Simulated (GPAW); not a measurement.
**free-standing square Fe monolayer, spacing 2.671 A: cost and accuracy of the plane-wave cutoff**

Wanted: the cheapest choice of the plane-wave cutoff that holds the magnetic results of free-standing square Fe monolayer, spacing 2.671 A.

Calculated with GPAW 26.7.0; revPBE; plane waves with GPAW's PAW setups, scalar-relativistic.

Report form: the programs' logs are mostly left out.

**1. Starting point**

The cell holds 1 atom: 1 Fe. Its edges and angles: a = 2.671 Å, b = 2.671 Å, c = 14.000 Å, α = 90.0°, β = 90.0°, γ = 90.0°. model lattice. Vacuum lies along c.

Coordinates:

```
Fe
1.0
     2.67100    0.00000    0.00000
     0.00000    2.67100    0.00000
     0.00000    0.00000   14.00000
Fe
1
Direct
  0.00000 0.00000 0.50000
```

**2. Rung 1 (250 eV), start ferro +**

The ladder starts at a low cutoff and climbs, to see from where on the results stand still.

order1.py reads:

```python
import json
import numpy as np
from ase import Atoms
from ase.parallel import paropen, parprint
from gpaw import GPAW

atoms = Atoms(['Fe'],
    cell=[[2.671, 0.0, 0.0],
         [0.0, 2.671, 0.0],
         [0.0, 0.0, 14.0]],
    scaled_positions=[[0.0, 0.0, 0.5]],
    pbc=True,
    magmoms=[2.8])
atoms.calc = GPAW(mode={'name': 'pw', 'ecut': 250},
    xc='revPBE',
    kpts={'size': (10, 10, 1), 'gamma': True},
    occupations={'name': 'fermi-dirac', 'width': 0.05},
    convergence={'density': 1e-05, 'energy': 1e-05},
    maxiter=200,
    symmetry={'tolerance': 1e-4},
    txt='order1.txt')
e = atoms.get_potential_energy(force_consistent=True)
res = {'free_energy': e, 'energy_sigma0': atoms.get_potential_energy(), 'fermi_energy': atoms.calc.get_fermi_level()}
res['moments'] = atoms.get_magnetic_moments().tolist()
res['total'] = atoms.get_magnetic_moment()
parprint('site moments (muB):', np.round(res['moments'], 3))
parprint(f"total moment: {res['total']:.3f} muB")
parprint(f'free energy: {e:.6f} eV')
atoms.calc.write('order1.gpw')
with paropen('results.json', 'w') as f:
    json.dump(res, f)
```

Started as:

```console
$ OMP_NUM_THREADS=1 python3 order1.py > order1.log
```

Run time: 5.6 s. Hardware: 1 MPI rank of AMD EPYC 9R14 (Zen 4), shared host; peak memory 0.14 GiB.

Read from the output:

```yaml
magnetization: 3.220 μB
final_state: ferromagnetic
largest_moment: 3.036 μB
```

After 13 cycles the largest moment stands at 3.04 μB.

**3. Rung 1 (250 eV), start antiferro q=(1/2,1/2,0) +-**

The second start gives the energy difference between the two end states, the quantity that is followed up the ladder. Its q is in fractions of the reciprocal vectors of the first run's cell.

order2.py reads:

```python
import json
import numpy as np
from ase import Atoms
from ase.parallel import paropen, parprint
from gpaw import GPAW

atoms = Atoms(['Fe', 'Fe'],
    cell=[[5.342, 0.0, 0.0],
         [2.671, 2.671, 0.0],
         [0.0, 0.0, 14.0]],
    scaled_positions=[[0.0, 0.0, 0.5],
         [0.5, 0.0, 0.5]],
    pbc=True,
    magmoms=[2.8, -2.8])
atoms.calc = GPAW(mode={'name': 'pw', 'ecut': 250},
    xc='revPBE',
    kpts={'size': (5, 10, 1), 'gamma': True},
    occupations={'name': 'fermi-dirac', 'width': 0.05},
    convergence={'density': 1e-05, 'energy': 1e-05},
    maxiter=200,
    symmetry={'tolerance': 1e-4},
    txt='order2.txt')
e = atoms.get_potential_energy(force_consistent=True)
res = {'free_energy': e, 'energy_sigma0': atoms.get_potential_energy(), 'fermi_energy': atoms.calc.get_fermi_level()}
res['moments'] = atoms.get_magnetic_moments().tolist()
res['total'] = atoms.get_magnetic_moment()
parprint('site moments (muB):', np.round(res['moments'], 3))
parprint(f"total moment: {res['total']:.3f} muB")
parprint(f'free energy: {e:.6f} eV')
atoms.calc.write('order2.gpw')
with paropen('results.json', 'w') as f:
    json.dump(res, f)
```

Started as:

```console
$ OMP_NUM_THREADS=1 python3 order2.py > order2.log
```

The job ended after 27 s (1 MPI rank; peak memory 0.2 GiB).

Numbers from this step:

* magnetization: 0 μB
* final state: antiferromagnetic
* largest moment: 2.917 μB

This start lies +278.3 meV a seeded atom from the first; its largest moment is 2.92 μB.

**4. Rung 2 (325 eV), start ferro +**

order1.py is the script of step 2 with these lines changed:

```diff
@@ -13,3 +13,3 @@
     magmoms=[2.8])
-atoms.calc = GPAW(mode={'name': 'pw', 'ecut': 250},
+atoms.calc = GPAW(mode={'name': 'pw', 'ecut': 325},
     xc='revPBE',
```

Started as:

```console
$ OMP_NUM_THREADS=1 python3 order1.py > order1.log
```

Wall time 7 s (1 MPI rank); peak memory 0.16 GiB.

This step gave:

```yaml
magnetization: 3.220 μB
final_state: ferromagnetic
largest_moment: 3.037 μB
```

The largest moment is that of rung 1, at 1.3 times its CPU time.

**5. Rung 2 (325 eV), start antiferro q=(1/2,1/2,0) +-**

order2.py is the script of step 3 with these lines changed:

```diff
@@ -14,3 +14,3 @@
     magmoms=[2.8, -2.8])
-atoms.calc = GPAW(mode={'name': 'pw', 'ecut': 250},
+atoms.calc = GPAW(mode={'name': 'pw', 'ecut': 325},
     xc='revPBE',
```

Started as:

```console
$ OMP_NUM_THREADS=1 python3 order2.py > order2.log
```

The job ended after 26 s (1 MPI rank; peak memory 0.24 GiB).

Numbers from this step:

- magnetization: 0 μB
- final state: antiferromagnetic
- largest moment: 2.917 μB

This start lies +279.5 meV a seeded atom from the first, a change of +1.2 meV since rung 1; its largest moment is 2.92 μB.

**6. Rung 3 (400 eV), start ferro +**

order1.py is the script of step 4 with these lines changed:

```diff
@@ -13,3 +13,3 @@
     magmoms=[2.8])
-atoms.calc = GPAW(mode={'name': 'pw', 'ecut': 325},
+atoms.calc = GPAW(mode={'name': 'pw', 'ecut': 400},
     xc='revPBE',
```

Started as:

```console
$ OMP_NUM_THREADS=1 python3 order1.py > order1.log
```

It took 8.1 s on 1 MPI rank; peak memory 0.18 GiB.

Read from the output:

* magnetization: 3.220 μB
* final state: ferromagnetic
* largest moment: 3.042 μB

The largest moment moves by +0.01 μB from rung 2, at 1.2 times its CPU time.

**7. Rung 3 (400 eV), start antiferro q=(1/2,1/2,0) +-**

order2.py is the script of step 5 with these lines changed:

```diff
@@ -14,3 +14,3 @@
     magmoms=[2.8, -2.8])
-atoms.calc = GPAW(mode={'name': 'pw', 'ecut': 325},
+atoms.calc = GPAW(mode={'name': 'pw', 'ecut': 400},
     xc='revPBE',
```

Started as:

```console
$ OMP_NUM_THREADS=1 python3 order2.py > order2.log
```

Run time: 29 s. Hardware: 1 MPI rank; peak memory 0.28 GiB.

Numbers from this step:

```yaml
magnetization: 0 μB
final_state: antiferromagnetic
largest_moment: 2.919 μB
```

This start lies +281.6 meV a seeded atom from the first, a change of +2.1 meV since rung 2; its largest moment is 2.92 μB.

**8. Rung 4 (500 eV), start ferro +**

order1.py is the script of step 6 with these lines changed:

```diff
@@ -13,3 +13,3 @@
     magmoms=[2.8])
-atoms.calc = GPAW(mode={'name': 'pw', 'ecut': 400},
+atoms.calc = GPAW(mode={'name': 'pw', 'ecut': 500},
     xc='revPBE',
```

Started as:

```console
$ OMP_NUM_THREADS=1 python3 order1.py > order1.log
```

Elapsed: 9.2 s, on 1 MPI rank; peak memory 0.19 GiB.

Read from the output:

| Property | Result |
| --- | --- |
| magnetization | 3.220 μB |
| final state | ferromagnetic |
| largest moment | 3.044 μB |

The largest moment is that of rung 3, at 1.1 times its CPU time.

**9. Rung 4 (500 eV), start antiferro q=(1/2,1/2,0) +-**

order2.py is the script of step 7 with these lines changed:

```diff
@@ -14,3 +14,3 @@
     magmoms=[2.8, -2.8])
-atoms.calc = GPAW(mode={'name': 'pw', 'ecut': 400},
+atoms.calc = GPAW(mode={'name': 'pw', 'ecut': 500},
     xc='revPBE',
```

Started as:

```console
$ OMP_NUM_THREADS=1 python3 order2.py > order2.log
```

Run time: 43 s. Hardware: 1 MPI rank; peak memory 0.33 GiB.

Numbers from this step:

```
magnetization  : 0 μB
final state    : antiferromagnetic
largest moment : 2.921 μB
```

This start lies +282.7 meV a seeded atom from the first, a change of +1.0 meV since rung 3; its largest moment is 2.92 μB.

**10. Rung 5 (650 eV), start ferro +**

order1.py is the script of step 8 with these lines changed:

```diff
@@ -13,3 +13,3 @@
     magmoms=[2.8])
-atoms.calc = GPAW(mode={'name': 'pw', 'ecut': 500},
+atoms.calc = GPAW(mode={'name': 'pw', 'ecut': 650},
     xc='revPBE',
```

Started as:

```console
$ OMP_NUM_THREADS=1 python3 order1.py > order1.log
```

Wall time 11 s (1 MPI rank); peak memory 0.22 GiB.

Read from the output:

```yaml
magnetization: 3.220 μB
final_state: ferromagnetic
largest_moment: 3.045 μB
```

The largest moment is that of rung 4, at 1.2 times its CPU time.

**11. Rung 5 (650 eV), start antiferro q=(1/2,1/2,0) +-**

order2.py is the script of step 9 with these lines changed:

```diff
@@ -14,3 +14,3 @@
     magmoms=[2.8, -2.8])
-atoms.calc = GPAW(mode={'name': 'pw', 'ecut': 500},
+atoms.calc = GPAW(mode={'name': 'pw', 'ecut': 650},
     xc='revPBE',
```

Started as:

```console
$ OMP_NUM_THREADS=1 python3 order2.py > order2.log
```

Wall time 50 s (1 MPI rank); peak memory 0.43 GiB.

Numbers from this step:

```yaml
magnetization: 0 μB
final_state: antiferromagnetic
largest_moment: 2.921 μB
```

This start lies +282.7 meV a seeded atom from the first, a change of +0.0 meV since rung 4; its largest moment is 2.92 μB.

**12. Rung 6 (800 eV), start ferro +**

order1.py is the script of step 10 with these lines changed:

```diff
@@ -13,3 +13,3 @@
     magmoms=[2.8])
-atoms.calc = GPAW(mode={'name': 'pw', 'ecut': 650},
+atoms.calc = GPAW(mode={'name': 'pw', 'ecut': 800},
     xc='revPBE',
```

Started as:

```console
$ OMP_NUM_THREADS=1 python3 order1.py > order1.log
```

Elapsed: 19 s, on 1 MPI rank; peak memory 0.26 GiB.

Read from the output:

| Item | Value |
| --- | --- |
| magnetization | 3.220 μB |
| final state | ferromagnetic |
| largest moment | 3.046 μB |

The largest moment is that of rung 5, at 1.7 times its CPU time.

**13. Rung 6 (800 eV), start antiferro q=(1/2,1/2,0) +-**

order2.py is the script of step 11 with these lines changed:

```diff
@@ -14,3 +14,3 @@
     magmoms=[2.8, -2.8])
-atoms.calc = GPAW(mode={'name': 'pw', 'ecut': 650},
+atoms.calc = GPAW(mode={'name': 'pw', 'ecut': 800},
     xc='revPBE',
```

Started as:

```console
$ OMP_NUM_THREADS=1 python3 order2.py > order2.log
```

Elapsed: 86 s, on 1 MPI rank; peak memory 0.54 GiB.

Numbers from this step:

```yaml
magnetization: 0 μB
final_state: antiferromagnetic
largest_moment: 2.922 μB
```

This start lies +282.9 meV a seeded atom from the first, a change of +0.2 meV since rung 5; its largest moment is 2.92 μB.

**14. The rungs together**

Ladder, by row:

| rung | cutoff (eV) | state from the first start | state from the second start | second less first (meV a seeded atom) | moment, first (μB) | moment, second (μB) | CPU time (s) |
| --- | --- | --- | --- | --- | --- | --- | --- |
| 1 | 250 | ferromagnetic | antiferromagnetic | 278.3 | 3.036 | 2.917 | 32.74 |
| 2 | 325 | ferromagnetic | antiferromagnetic | 279.5 | 3.037 | 2.917 | 33.18 |
| 3 | 400 | ferromagnetic | antiferromagnetic | 281.6 | 3.042 | 2.919 | 36.73 |
| 4 | 500 | ferromagnetic | antiferromagnetic | 282.7 | 3.044 | 2.921 | 51.48 |
| 5 | 650 | ferromagnetic | antiferromagnetic | 282.7 | 3.045 | 2.921 | 60.64 |
| 6 | 800 | ferromagnetic | antiferromagnetic | 282.9 | 3.046 | 2.922 | 104.1 |

**15. Results**

| Quantity | Value |
| --- | --- |
| range of the moment in the table, first start | 3.04 to 3.05 μB |
| range of CPU time | 33 s to 1.7 min |
| range of the energy difference | 278 to 283 meV a seeded atom |
| first rung from which all stay within 14 meV of the last | 1 |

From rung 1 on the result stays within 4.5 meV of the last rung, inside the margin of 14 meV set for it, at 31 % of the last rung's cost. The first start ends lower on every rung of the table; whether functional and cell give the true order is another question.

[Logs and program files are shortened in this print: banners, set-up blocks, solver, clock and traceback lines can be left out without a mark of their own.]

[Logs are printed without paths, hosts, clocks, repeated set-up lines and the standing remarks that a program may print on its own settings, such as how far it seeks lower states.]

[Hosts, paths, dates, database ids (printed as entryN), source tags and the programs' standing remarks are cut or masked in the printed files.]

[Where a cell is said to come from a database of computed structures, the database is the Materials Project.]
